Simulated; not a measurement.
# Electroresistance of Re/BeO/Ir, part 4 of 6

Both polarities of the barrier in Re/BeO/Ir, relaxed and compared. The lower electrode is Re hcp(0001), the upper one Ir fcc(111); the barrier is BeO wurtzite(0001) (whole bilayers). In the first transport cell, after relaxation, the nearest pair of electrode and barrier is Re–O at 2.18 Å, along the normal, at the lower face and Ir–Be at 2.51 Å, along the normal, at the upper one. All share a net of side 2.77 Å, which strains the lower electrode by +0.0 %, the upper one by +1.2 % and the barrier by +2.2 %, against typed lattice constants near PBE's. The first steps treat the bulk electrodes alone.

PBE DFT, plane waves, PAW files (the session's first sound run).

So far. Step 4 (Relaxation, box 41 Å, polarity O face on the lower …): The largest force component on a free atom ends at 0.0094 eV/Å. The work functions of the outer faces are 4.89 and 5.47 eV. Step 5 (T(E) of the junction, polarity O face on the lower …): At the Fermi level the transmission is 9.1e-5, as a zone mean for one spin on this coarse mesh. At the Fermi level the layers of this cell's barrier hold from 1.9e-4 to 0.044 states an eV and atom.

**6. Conductance on a fine mesh, polarity O face on the lower electrode, gap between the electrodes 11.72 Å**

Level of this step: PBE DFT, plane waves, PAW files; ballistic transmission by layer matching between semi-infinite leads.

The conductance needs T(E) within ten thermal energies of the Fermi level, on steps under 1.5 kT, and a finer mesh (36×36), since the current can rest on few wavevectors.

The input, input.yaml:

```yaml
crystal:
  lattice:
    - [2.77, 0.0, 0.0]
    - [-1.385, 2.3988903685, 0.0]
    - [0.0, 0.0, 63.5785143052]
  atoms:
    - { symbol: Re, position: [0.0, 0.0, 0.1101000877] }
    - { symbol: Re, position: [0.33333333, 0.66666667, 0.1453875312] }
    - { symbol: Re, position: [0.0, 0.0, 0.1806749746] }
    - { symbol: Re, position: [0.33333333, 0.66666667, 0.2159624181] }
    - { symbol: Re, position: [0.0, 0.0, 0.2512498615] }
    - { symbol: Re, position: [0.33333333, 0.66666667, 0.286537305] }
    - { symbol: Re, position: [0.0, 0.0, 0.3218247485] }
    - { symbol: Re, position: [0.33333333, 0.66666667, 0.3571121919] }
    - { symbol: Re, position: [0.0, 0.0, 0.3923996354] }
    - { symbol: Re, position: [0.33333333, 0.66666667, 0.4276870789] }
    - { symbol: Re, position: [0.0, 0.0, 0.4612117573] }
    - { symbol: O, position: [0.0, 0.0, 0.4954817487] }
    - { symbol: Be, position: [0.33333333, 0.66666667, 0.5028591701] }
    - { symbol: O, position: [0.33333333, 0.66666667, 0.5294119873] }
    - { symbol: Be, position: [0.0, 0.0, 0.5373620782] }
    - { symbol: O, position: [0.0, 0.0, 0.5637620952] }
    - { symbol: Be, position: [0.33333333, 0.66666667, 0.5716981249] }
    - { symbol: O, position: [0.33333333, 0.66666667, 0.598177155] }
    - { symbol: Be, position: [0.0, 0.0, 0.606047417] }
    - { symbol: Ir, position: [0.0, 0.0, 0.6455859516] }
    - { symbol: Ir, position: [0.33333333, 0.66666667, 0.6801723227] }
    - { symbol: Ir, position: [0.66666667, 0.33333333, 0.715126921] }
    - { symbol: Ir, position: [0.0, 0.0, 0.7500815193] }
    - { symbol: Ir, position: [0.33333333, 0.66666667, 0.7850361175] }
    - { symbol: Ir, position: [0.66666667, 0.33333333, 0.8199907158] }
    - { symbol: Ir, position: [0.0, 0.0, 0.8549453141] }
    - { symbol: Ir, position: [0.33333333, 0.66666667, 0.8898999123] }
kpoints:
  mp_grid: { grid: [12, 12, 1] }
scf:
  occupations: { method: fermi_dirac, width: 0.1 }
  max_iter: 150
hamiltonian:
  xc: pbe
output:
  transmission:
    kmesh: [36, 36]
    e_range: [-0.26, 0.27]
    de: 0.0375
    leads: [[4, 6], [23, 24]]
```

Launch:

```console
$ dft run input.yaml --threads 4 --pin off --max-ram 12288MiB --backend cpu --events-out ev --progress --plain --runs-dir out
```

Numbers of over 12 decimals in the logs are rounded to 6 here.

The log of the run:

```text
[...]
Crystal: 27 atoms, lattice volume = 422.475 Å³
Basis set: ecut = 420 eV, 8289 PW (Γ)
Bands: 200, of which v1, the nominal top of the filled ones, is band 167 counted from 1 (166 counted from 0)
Symmetry: 6 space group operations
[...]
k-points: 19 of 144 (time reversal used)
[...]
SCF iter   1: F=—  HF=-217683.084913 eV  |F-HF|=—  |Δ(HF+E_count)|=         —  Δρ=4.26e-2  dr2=2.42e3  ethr=1.77e-3  ⟨swp⟩=7.2  Hψ=15478  notcnv=0  defer=21
[...]
SCF iter  10: F=-217680.055704 eV  HF=-217680.055704 eV  |F-HF|=6.02e-8  |Δ(HF+E_count)|=   2.01e-8  Δρ=2.56e-6  dr2=7.58e-8  ethr=3.00e-11  ⟨swp⟩=10.7  Hψ=11876  notcnv=0
SCF 1 converged in 10 iterations: F = -217680.055704 eV  dr2 = 7.58e-8
[...]
transmission: 788 of 7874 steps passed
transmission: 1575 of 7874 steps passed
[...]
transmission: 7874 of 7874 steps passed
SCF converged after 10 iterations
Free energy (F): -217680.055704 eV
[...]
Internal energy: -217679.464253 eV  (E = F + TS)
E sigma→0 (E₀):  -217679.759978 eV
Entropy (-TS):   -0.591451 eV (-21.906 meV/atom)
Fermi energy:    16.106765 eV
[...]
--- Band table (eV; the first three rows and the last of 19) ---
  k-point 0: bands = [... 163 lower, 15.0373, 15.0782, 15.0782, 15.2307, 15.2307, 15.2392, 15.2392, 15.3356, ... 29 higher]
  k-point 1: bands = [... 163 lower, 15.0907, 15.1041, 15.1058, 15.1413, 15.2527, 15.2781, 15.2915, 15.3161, ... 29 higher]
  k-point 2: bands = [... 163 lower, 15.1740, 15.2306, 15.3028, 15.3072, 15.3533, 15.3963, 15.4506, 15.5545, ... 29 higher]
  k-point 18: bands = [... 163 lower, 16.0999, 16.1917, 16.3675, 16.3836, 16.4546, 16.6031, 16.6397, 16.6533, ... 29 higher]
--- Transmission ---
  basis      : 61 plane waves across, 62 finite elements along
  points     : 127, standing for a mesh of 36 x 36
  filling    : by the input's occupations and mesh, since the crystals that have channels conduct as metals do. If one of these is a semiconductor, that mesh has misplaced its level
[...]
filled         : 14.2 meV over the level at which it is neutral
    channels       : 1.319444e0 a spin
    conductance    : 1.5192e15 S/m² at 300 K; may be off by some 0.0 % by where its bands' edges are placed, 3.4 % from the k-mesh, 0.1 % from the distance to neutral
    slowest decay  : 0.0067 /Å at (0.0833, 0.0000)
[...]
filled         : 14.5 meV under the level at which it is neutral
    channels       : 1.598765e0 a spin
[...]
slowest decay  : 0.0382 /Å at (0.4167, 0.1667)
  junction   : crystal 0 to crystal 1, 17.79 to 48.10 Å
    transmission   : 6.723940e-5 a spin
    conductance    : 8.8184e10 S/m² at 300 K (9.9693e10 on every other point, 8.8315e10 on every other energy)
    error estimate : 0.1 % from the energy spacing and 3.4 % from band edges of the leads and from resonances (wavevectors taken as independent; lower de), 24.3 % from the k-mesh, 119.1 % from the steps of its leads' Hamiltonians or their offsets (lay more layers), 6.0 % from the distance to neutral
    resistance     : 1.1339e1 Ω µm² beyond half of each lead's own
```

Elapsed: 5.4 min, on 4 threads of Arm Neoverse V1, shared host; peak memory 2.5 GiB; 15 min of CPU time.

This step gave:

* transmission at the Fermi level (a spin, zone mean): 6.72e-5
* channels of the lower lead: 1.319
* channels of the upper lead: 1.599
* ballistic conductance of the lower lead: 1.52e15 S/m²
* ballistic conductance of the upper lead: 1.86e15 S/m²
* junction conductance: 8.82e10 S/m²
* error estimates by source, in the log's order: 0.1, 3.4, 24.3, 119.1, 6 %
* resistance-area product beyond the leads: 11.34 Ω um²

One spin. Transmission, zone mean against energy, zero at the Fermi level:

| energy (eV) | transmission, zone mean |
| --- | --- |
| -0.260 | 1.3e-4 |
| -0.223 | 1.0e-4 |
| -0.185 | 8.0e-5 |
| -0.147 | 9.4e-5 |
| -0.110 | 1.0e-4 |
| -0.072 | 1.1e-4 |
| -0.035 | 8.3e-5 |
| 0.003 | 6.7e-5 |
| 0.040 | 7.5e-5 |
| 0.077 | 4.8e-5 |
| 0.115 | 4.1e-5 |
| 0.152 | 3.4e-5 |
| 0.190 | 4.7e-5 |
| 0.228 | 4.5e-5 |
| 0.265 | 5.0e-5 |

One spin. The open channels, zone mean by energy, zero at the Fermi level:

| energy (eV) | lower lead | upper lead |
| --- | --- | --- |
| -0.260 | 1.35 | 1.51 |
| -0.223 | 1.36 | 1.53 |
| -0.185 | 1.35 | 1.55 |
| -0.147 | 1.35 | 1.54 |
| -0.110 | 1.29 | 1.56 |
| -0.072 | 1.29 | 1.59 |
| -0.035 | 1.31 | 1.59 |
| 0.003 | 1.32 | 1.60 |
| 0.040 | 1.30 | 1.58 |
| 0.077 | 1.35 | 1.58 |
| 0.115 | 1.26 | 1.62 |
| 0.152 | 1.29 | 1.63 |
| 0.190 | 1.31 | 1.67 |
| 0.228 | 1.30 | 1.68 |
| 0.265 | 1.30 | 1.70 |

Transmission over k1 and k2. At 0.0025 eV from the Fermi level; zeros and values more than six decades under the largest are shown at that floor.

log10 of the mean of each cell. Values, 12 rows by 16 columns:
```
-3.4 -3.6 -3.8 -5.3 -5.7 -5.3 -4.4 -3.5 -3.5 -3.6 -3.9 -4.8 -5.5 -4.9 -4.1 -3.6
-4.0 -3.6 -5.6 -6.0 -5.9 -5.9 -6.0 -5.7 -3.8 -3.8 -4.7 -4.8 -5.2 -5.7 -5.1 -4.7
-5.4 -5.6 -6.0 -6.5 -6.2 -5.3 -5.2 -6.0 -6.6 -6.0 -5.5 -5.4 -5.9 -5.4 -5.3 -5.5
-5.1 -5.6 -6.0 -5.8 -5.3 -4.6 -4.8 -4.6 -5.0 -5.4 -5.9 -5.7 -5.5 -4.8 -5.1 -4.8
-3.9 -5.2 -6.0 -5.6 -4.7 -4.6 -4.7 -5.0 -4.5 -4.7 -4.9 -5.8 -5.8 -5.0 -3.8 -3.6
-3.1 -3.5 -5.9 -6.4 -5.1 -4.5 -4.9 -3.5 -3.7 -5.2 -4.3 -5.4 -6.5 -5.7 -3.5 -3.5
-3.5 -3.5 -3.8 -6.0 -6.0 -4.7 -4.7 -4.0 -3.6 -4.1 -5.0 -4.5 -5.6 -6.1 -4.1 -3.6
-3.9 -3.8 -4.7 -5.3 -5.9 -5.5 -5.0 -4.5 -4.5 -5.2 -4.5 -4.5 -5.0 -6.0 -5.8 -4.9
-5.1 -4.9 -4.8 -5.2 -5.7 -5.8 -5.9 -6.0 -5.0 -4.6 -4.5 -5.5 -6.1 -6.0 -5.8 -5.6
-5.0 -5.2 -5.7 -5.8 -5.1 -5.0 -5.3 -5.9 -6.6 -5.8 -5.6 -5.9 -6.3 -6.4 -5.6 -5.1
-3.8 -4.9 -5.1 -5.6 -4.9 -4.9 -3.8 -3.5 -3.9 -5.5 -5.8 -5.8 -5.8 -5.5 -3.7 -3.6
-3.2 -3.6 -4.7 -5.2 -5.1 -4.7 -3.6 -3.6 -3.1 -3.6 -4.8 -5.4 -5.6 -4.8 -3.6 -3.5
```
Columns: k1 (b1) from -0.5 to 0.472; rows upwards: k2 (b2) from -0.5 to 0.472.

G = 8.8e10 S/m² (1/G = 11.3 Ω µm²). The largest error estimate is 119 %, from the leads' potential steps. In the worse lead the potential repeats within 81 meV, which the program flags as too much for a lead, so G carries that doubt. By hand, Landauer's formula with T at one energy: G = (e²/h) ΣT / A = 3.874e-5 S × 1.3e-4 / 6.645 Å² = 7.8e10 S/m², with T summed over both spins. The printed value averages T over the Fermi window and is 1.1 times this.

**7. Relaxing the interfaces, box 40.5 Å, polarity Be face on the lower electrode**

This step: PBE DFT, plane waves, PAW files.

System of this step: Re/BeO/Ir. The cell holds 16 atoms: 4 Re, 4 Be, 4 O and 4 Ir. Its edges and angles: a = 2.770 Å, b = 2.770 Å, c = 40.464 Å, α = 90.0°, β = 90.0°, γ = 120.0°. Vacuum lies along c.

The new interface needs a relaxation of its own, since bond lengths at the faces set the dipole and the overlap. A short slab in vacuum serves: only the barrier and the layers next to it are taken over, and later cells can add or drop layers in the barrier's middle. The dipole correction removes the field that unlike faces would set up across the vacuum.

The input, input.yaml:

```yaml
crystal:
  lattice:
    - [2.77, 0.0, 0.0]
    - [-1.385, 2.3988903685, 0.0]
    - [0.0, 0.0, 40.4636289018]
  atoms:
    - { symbol: Re, position: [0.33333333, 0.66666667, 0.1977084166] }
    - { symbol: Re, position: [0.0, 0.0, 0.2530667732] }
    - { symbol: Re, position: [0.33333333, 0.66666667, 0.3084251299] }
    - { symbol: Re, position: [0.0, 0.0, 0.3637834865] }
    - { symbol: Be, position: [0.33333333, 0.66666667, 0.4119131953] }
    - { symbol: O, position: [0.66666667, 0.33333333, 0.4250808823] }
    - { symbol: Be, position: [0.66666667, 0.33333333, 0.4654403781] }
    - { symbol: O, position: [0.33333333, 0.66666667, 0.478608065] }
    - { symbol: Be, position: [0.33333333, 0.66666667, 0.5189675608] }
    - { symbol: O, position: [0.66666667, 0.33333333, 0.5321352478] }
    - { symbol: Be, position: [0.66666667, 0.33333333, 0.5724947436] }
    - { symbol: O, position: [0.33333333, 0.66666667, 0.5856624305] }
    - { symbol: Ir, position: [0.33333333, 0.66666667, 0.6380551609] }
    - { symbol: Ir, position: [0.66666667, 0.33333333, 0.6928006351] }
    - { symbol: Ir, position: [0.0, 0.0, 0.7475461092] }
    - { symbol: Ir, position: [0.33333333, 0.66666667, 0.8022915834] }
kpoints:
  mp_grid: { grid: [12, 12, 1] }
scf:
  occupations: { method: fermi_dirac, width: 0.1 }
  max_iter: 150
hamiltonian:
  xc: pbe
efield:
  axis: 3
  dipole_correction: true
relax:
  f_tol: 0.04
  max_steps: 90
output:
  forces: true
```

The log of the run:

```text
[...]
Crystal: 16 atoms, lattice volume = 268.878 Å³
Basis set: ecut = 420 eV, 5271 PW (Γ), exchange–correlation on 40×40×576 points (8 copies of the dense FFT grid, shifted against one another)
Bands: 96, of which v1, the nominal top of the filled ones, is band 80 counted from 1 (79 counted from 0)
Symmetry: 6 space group operations
[...]
k-points: 19 of 144 (time reversal used)
[...]
SCF iter   1: F=—  HF=-93861.470919 eV  |F-HF|=—  |Δ(HF+E_count)|=         —  Δρ=1.81e-2  dr2=8.83e1  ethr=1.77e-3  p=-0.023 e·Å  D=-1.55e-2 V/Å  ΔV_dip=0.63 eV  dr2_dipole=8.97e1  V_vac-E_F(+/−)=5.53/4.91 eV  ⟨swp⟩=8.0  Hψ=8121  notcnv=0  defer=9
[...]
SCF iter   6: F=-93861.157353 eV  HF=-93861.157376 eV  |F-HF|=2.29e-5  |Δ(HF+E_count)|=   6.42e-5  Δρ=7.05e-5  dr2=2.69e-5  ethr=2.50e-8  p=-0.016 e·Å  D=-1.09e-2 V/Å  ΔV_dip=0.44 eV  dr2_dipole=4.20e-6  V_vac-E_F(+/−)=5.52/5.08 eV  ⟨swp⟩=4.1  Hψ=8591  notcnv=0
SCF 1 converged in 6 iterations: F = -93861.157353 eV  dr2 = 2.69e-5
[...]
relax step   1: F+E_penalty+E_count = -93861.15735344 eV  Δ(F+E_penalty+E_count) = +0.000e0 eV  max|allowed force component| = 3.536e0 eV/Å  Δτ_max = 0.0000 Å  (6 SCF iters, dr2 threshold 4.00e-5 eV, accepted)
[...]
SCF iter   1: F=—  HF=-93861.863538 eV  |F-HF|=—  |Δ(HF+E_count)|=         —  Δρ=1.29e-2  dr2=8.64e0  ethr=3.10e-3  p=-0.016 e·Å  D=-1.09e-2 V/Å  ΔV_dip=0.44 eV  dr2_dipole=9.56e0  V_vac-E_F(+/−)=5.55/5.11 eV  ⟨swp⟩=5.4  Hψ=4695  notcnv=0  defer=10
[...]
SCF iter   6: F=-93861.648015 eV  HF=-93861.648090 eV  |F-HF|=7.50e-5  |Δ(HF+E_count)|=   3.88e-6  Δρ=7.29e-5  dr2=6.41e-5  ethr=6.25e-8  p=-0.019 e·Å  D=-1.31e-2 V/Å  ΔV_dip=0.53 eV  dr2_dipole=2.38e-5  V_vac-E_F(+/−)=5.52/4.99 eV  ⟨swp⟩=3.4  Hψ=7432  notcnv=0
SCF 2 converged in 6 iterations: F = -93861.648015 eV  dr2 = 6.41e-5
relax step   2: F+E_penalty+E_count = -93861.64801543 eV  Δ(F+E_penalty+E_count) = -4.907e-1 eV  max|allowed force component| = 1.702e0 eV/Å  Δτ_max = 0.1949 Å  (6 SCF iters, dr2 threshold 1.00e-4 eV, accepted)
SCF iter   1: F=—  HF=-93862.015912 eV  |F-HF|=—  |Δ(HF+E_count)|=         —  Δρ=1.82e-2  dr2=5.76e0  ethr=3.10e-3  p=-0.019 e·Å  D=-1.31e-2 V/Å  ΔV_dip=0.53 eV  dr2_dipole=9.05e-2  V_vac-E_F(+/−)=5.50/4.97 eV  ⟨swp⟩=5.3  Hψ=5358  notcnv=0  defer=19
[...]
SCF iter   6: F=-93861.837225 eV  HF=-93861.837235 eV  |F-HF|=1.04e-5  |Δ(HF+E_count)|=   1.23e-5  Δρ=5.93e-5  dr2=1.94e-5  ethr=6.25e-8  p=-0.020 e·Å  D=-1.33e-2 V/Å  ΔV_dip=0.54 eV  dr2_dipole=1.15e-6  V_vac-E_F(+/−)=5.50/4.96 eV  ⟨swp⟩=3.7  Hψ=7308  notcnv=0
WARN: efield: at this solve's end the planar-averaged density reaches 1.00e-5 e/Å³ inside the ramp window [0.9253, 0.0747] (bound 1e-5 e/Å³), and -3.22e-6 e/Å³ on another of its planes; the window's nearer edge stands 4.86 Å from this solve's nearest atom along the axis. Its work functions, free energy, forces, stress, dipole, levels and responses can be off, and this figure does not tell by how much. A short vacuum, a low `basis.ecutwfc` or `basis.ecutrho_ratio` and negative occupations (`scf.occupations.method`) can put density there. See the manual's quickstart, § The vacuum guard
SCF 3 converged in 6 iterations: F = -93861.837225 eV  dr2 = 1.94e-5
relax step   3: F+E_penalty+E_count = -93861.83722480 eV  Δ(F+E_penalty+E_count) = -1.892e-1 eV  max|allowed force component| = 4.757e-1 eV/Å  Δτ_max = 0.1942 Å  (6 SCF iters, dr2 threshold 1.00e-4 eV, accepted)
[...]
relax step   4: F+E_penalty+E_count = -93861.86896218 eV  Δ(F+E_penalty+E_count) = -3.174e-2 eV  max|allowed force component| = 4.174e-1 eV/Å  Δτ_max = 0.1175 Å  (6 SCF iters, dr2 threshold 1.77e-5 eV, accepted)
[...]
relax step   5: F+E_penalty+E_count = -93861.84958282 eV  Δ(F+E_penalty+E_count) = +1.938e-2 eV  max|allowed force component| = 6.298e-1 eV/Å  Δτ_max = 0.0662 Å  (6 SCF iters, dr2 threshold 1.36e-5 eV, rejected (line search))
[...]
relax step   6: F+E_penalty+E_count = -93861.87895399 eV  Δ(F+E_penalty+E_count) = -9.992e-3 eV  max|allowed force component| = 2.574e-1 eV/Å  Δτ_max = 0.0331 Å  (8 SCF iters, accepted)
[...]
relax step   7: F+E_penalty+E_count = -93861.88333863 eV  Δ(F+E_penalty+E_count) = -4.385e-3 eV  max|allowed force component| = 7.846e-2 eV/Å  Δτ_max = 0.0237 Å  (5 SCF iters, dr2 threshold 2.52e-5 eV, accepted)
[...]
relax step   8: F+E_penalty+E_count = -93861.88262142 eV  Δ(F+E_penalty+E_count) = +7.172e-4 eV  max|allowed force component| = 1.460e-1 eV/Å  Δτ_max = 0.0132 Å  (7 SCF iters, rejected (line search))
SCF iter   1: F=—  HF=-93861.883714 eV  |F-HF|=—  |Δ(HF+E_count)|=         —  Δρ=1.00e-3  dr2=1.02e-2  ethr=7.60e-5  p=-0.021 e·Å  D=-1.38e-2 V/Å  ΔV_dip=0.56 eV  dr2_dipole=8.85e-6  V_vac-E_F(+/−)=5.50/4.94 eV  ⟨swp⟩=2.0  Hψ=3380  notcnv=0  defer=32
[...]
SCF iter   7: F=-93861.883804 eV  HF=-93861.883804 eV  |F-HF|=2.42e-9  |Δ(HF+E_count)|=   6.34e-8  Δρ=2.17e-6  dr2=3.13e-8  ethr=6.25e-11  p=-0.021 e·Å  D=-1.38e-2 V/Å  ΔV_dip=0.56 eV  dr2_dipole=4.73e-9  V_vac-E_F(+/−)=5.51/4.95 eV  ⟨swp⟩=4.8  Hψ=6014  notcnv=0
SCF 9 converged in 7 iterations: F = -93861.883804 eV  dr2 = 3.13e-8
relax step   9: F+E_penalty+E_count = -93861.88380424 eV  Δ(F+E_penalty+E_count) = -4.656e-4 eV  max|allowed force component| = 4.855e-3 eV/Å  Δτ_max = 0.0046 Å  (7 SCF iters, accepted)
SCF converged after 7 iterations
Free energy (F): -93861.883804 eV
[...]
Internal energy: -93861.655713 eV  (E = F + TS)
E sigma→0 (E₀):  -93861.769759 eV
Entropy (-TS):   -0.228091 eV (-14.256 meV/atom)
Fermi energy:    10.694738 eV
Dipole field:    D = -0.013912 V/Å  (p = -0.020672 e·Å, saw-weighted, corrected)
Work function:   Φ+ = 5.5069 eV   Φ− = 4.9439 eV
[...]
--- Forces (eV/Å), atoms counted from 1 ---
  atom   1  Re     0.00000000    -0.00000000     0.00061493
  atom   2  Re     0.00000000     0.00000000    -0.00485210
  atom   3  Re     0.00000000    -0.00000000     0.00415574
  atom   4  Re     0.00000000     0.00000000     0.00053486
  atom   5  Be     0.00000000    -0.00000000    -0.00021761
  atom   6  O      0.00000000    -0.00000000     0.00022519
  atom   7  Be     0.00000000     0.00000000     0.00066253
  atom   8  O      0.00000000     0.00000000    -0.00242065
  atom   9  Be     0.00000000    -0.00000000     0.00102284
  atom  10  O      0.00000000    -0.00000000     0.00055056
  atom  11  Be     0.00000000     0.00000000    -0.00039619
  atom  12  O      0.00000000     0.00000000    -0.00042899
  atom  13  Ir     0.00000000     0.00000000     0.00091563
  atom  14  Ir     0.00000000    -0.00000000     0.00041265
  atom  15  Ir     0.00000000    -0.00000000    -0.00150450
  atom  16  Ir     0.00000000    -0.00000000     0.00076941
  max |Σ_I F_I| component: 4.43e-5 eV/Å
--- Relaxed structure (9 steps of the walk, 7 accepted, 0 SCFs on fresh bases) ---
  F+E_penalty+E_count = -93861.88380424 eV   max|allowed force component| = 4.855e-3 eV/Å
  atoms:
    - { symbol: Re, position: [0.333333, 0.666667, 0.191345] }
    - { symbol: Re, position: [-9.904421196232923e-18, -5.470632715702987e-17, 0.243240] }
    - { symbol: Re, position: [0.333333, 0.666667, 0.301424] }
    - { symbol: Re, position: [-1.0563942302713697e-17, -5.4894761758881514e-17, 0.353655] }
    - { symbol: Be, position: [0.333333, 0.666667, 0.413988] }
    - { symbol: O, position: [0.666667, 0.333333, 0.427018] }
    - { symbol: Be, position: [0.666667, 0.333333, 0.468778] }
    - { symbol: O, position: [0.333333, 0.666667, 0.481103] }
    - { symbol: Be, position: [0.333333, 0.666667, 0.522693] }
    - { symbol: O, position: [0.666667, 0.333333, 0.535063] }
    - { symbol: Be, position: [0.666667, 0.333333, 0.576947] }
    - { symbol: O, position: [0.333333, 0.666667, 0.588154] }
    - { symbol: Ir, position: [0.333333, 0.666667, 0.641745] }
    - { symbol: Ir, position: [0.666667, 0.333333, 0.695140] }
    - { symbol: Ir, position: [1.6888214555111908e-17, -4.705128837093135e-17, 0.749983] }
    - { symbol: Ir, position: [0.333333, 0.666667, 0.803704] }
```

The job ended after 95 s (4 threads; peak memory 1.1 GiB; 6.2 min of CPU time).

The steps of the relaxation:

| step | energy less that of the first step (eV) | largest force component (eV/Å) |
| --- | --- | --- |
| 1 | 0.0000 | 3.5363 |
| 2 | -0.4907 | 1.7021 |
| 3 | -0.6799 | 0.4757 |
| 4 | -0.7116 | 0.4174 |
| 5 | -0.6922 | 0.6298 |
| 6 | -0.7216 | 0.2574 |
| 7 | -0.7260 | 0.0785 |
| 8 | -0.7253 | 0.1460 |
| 9 | -0.7265 | 0.0049 |

Relaxation steps 5, 8 were tried and not accepted.

Forces are held to the 6 operations that the run works with; a distortion that breaks them can't arise in this run.

The atoms that moved most (Å):

| atom | dx | dy | dz | length |
| --- | --- | --- | --- | --- |
| Re4 | 0.000 | 0.000 | -0.410 | 0.410 |
| Re2 | 0.000 | 0.000 | -0.398 | 0.398 |
| Re3 | 0.000 | 0.000 | -0.283 | 0.283 |
| Re1 | 0.000 | 0.000 | -0.257 | 0.257 |
| Be11 | 0.000 | 0.000 | 0.180 | 0.180 |
| Be9 | 0.000 | 0.000 | 0.151 | 0.151 |
| Ir13 | 0.000 | 0.000 | 0.149 | 0.149 |
| Be7 | 0.000 | 0.000 | 0.135 | 0.135 |

Numbers from this step:

| Quantity | Value |
| --- | --- |
| free energy | -93861.8838 eV |
| Fermi energy | 10.69 eV |

The largest force component on a free atom ends at 0.0049 eV/Å. At one or more of this run's solves the program warned of density in the dipole ramp over its bound, where dipole, forces and levels can be off.

[end of part 4 of 6]

[Logs are printed without paths, hosts, clocks, repeated set-up lines and the standing remarks that a program may print on its own settings, such as how far it seeks lower states.]

[Hosts, paths, dates, database ids (printed as entryN), source tags and the programs' standing remarks are cut or masked in the printed files.]
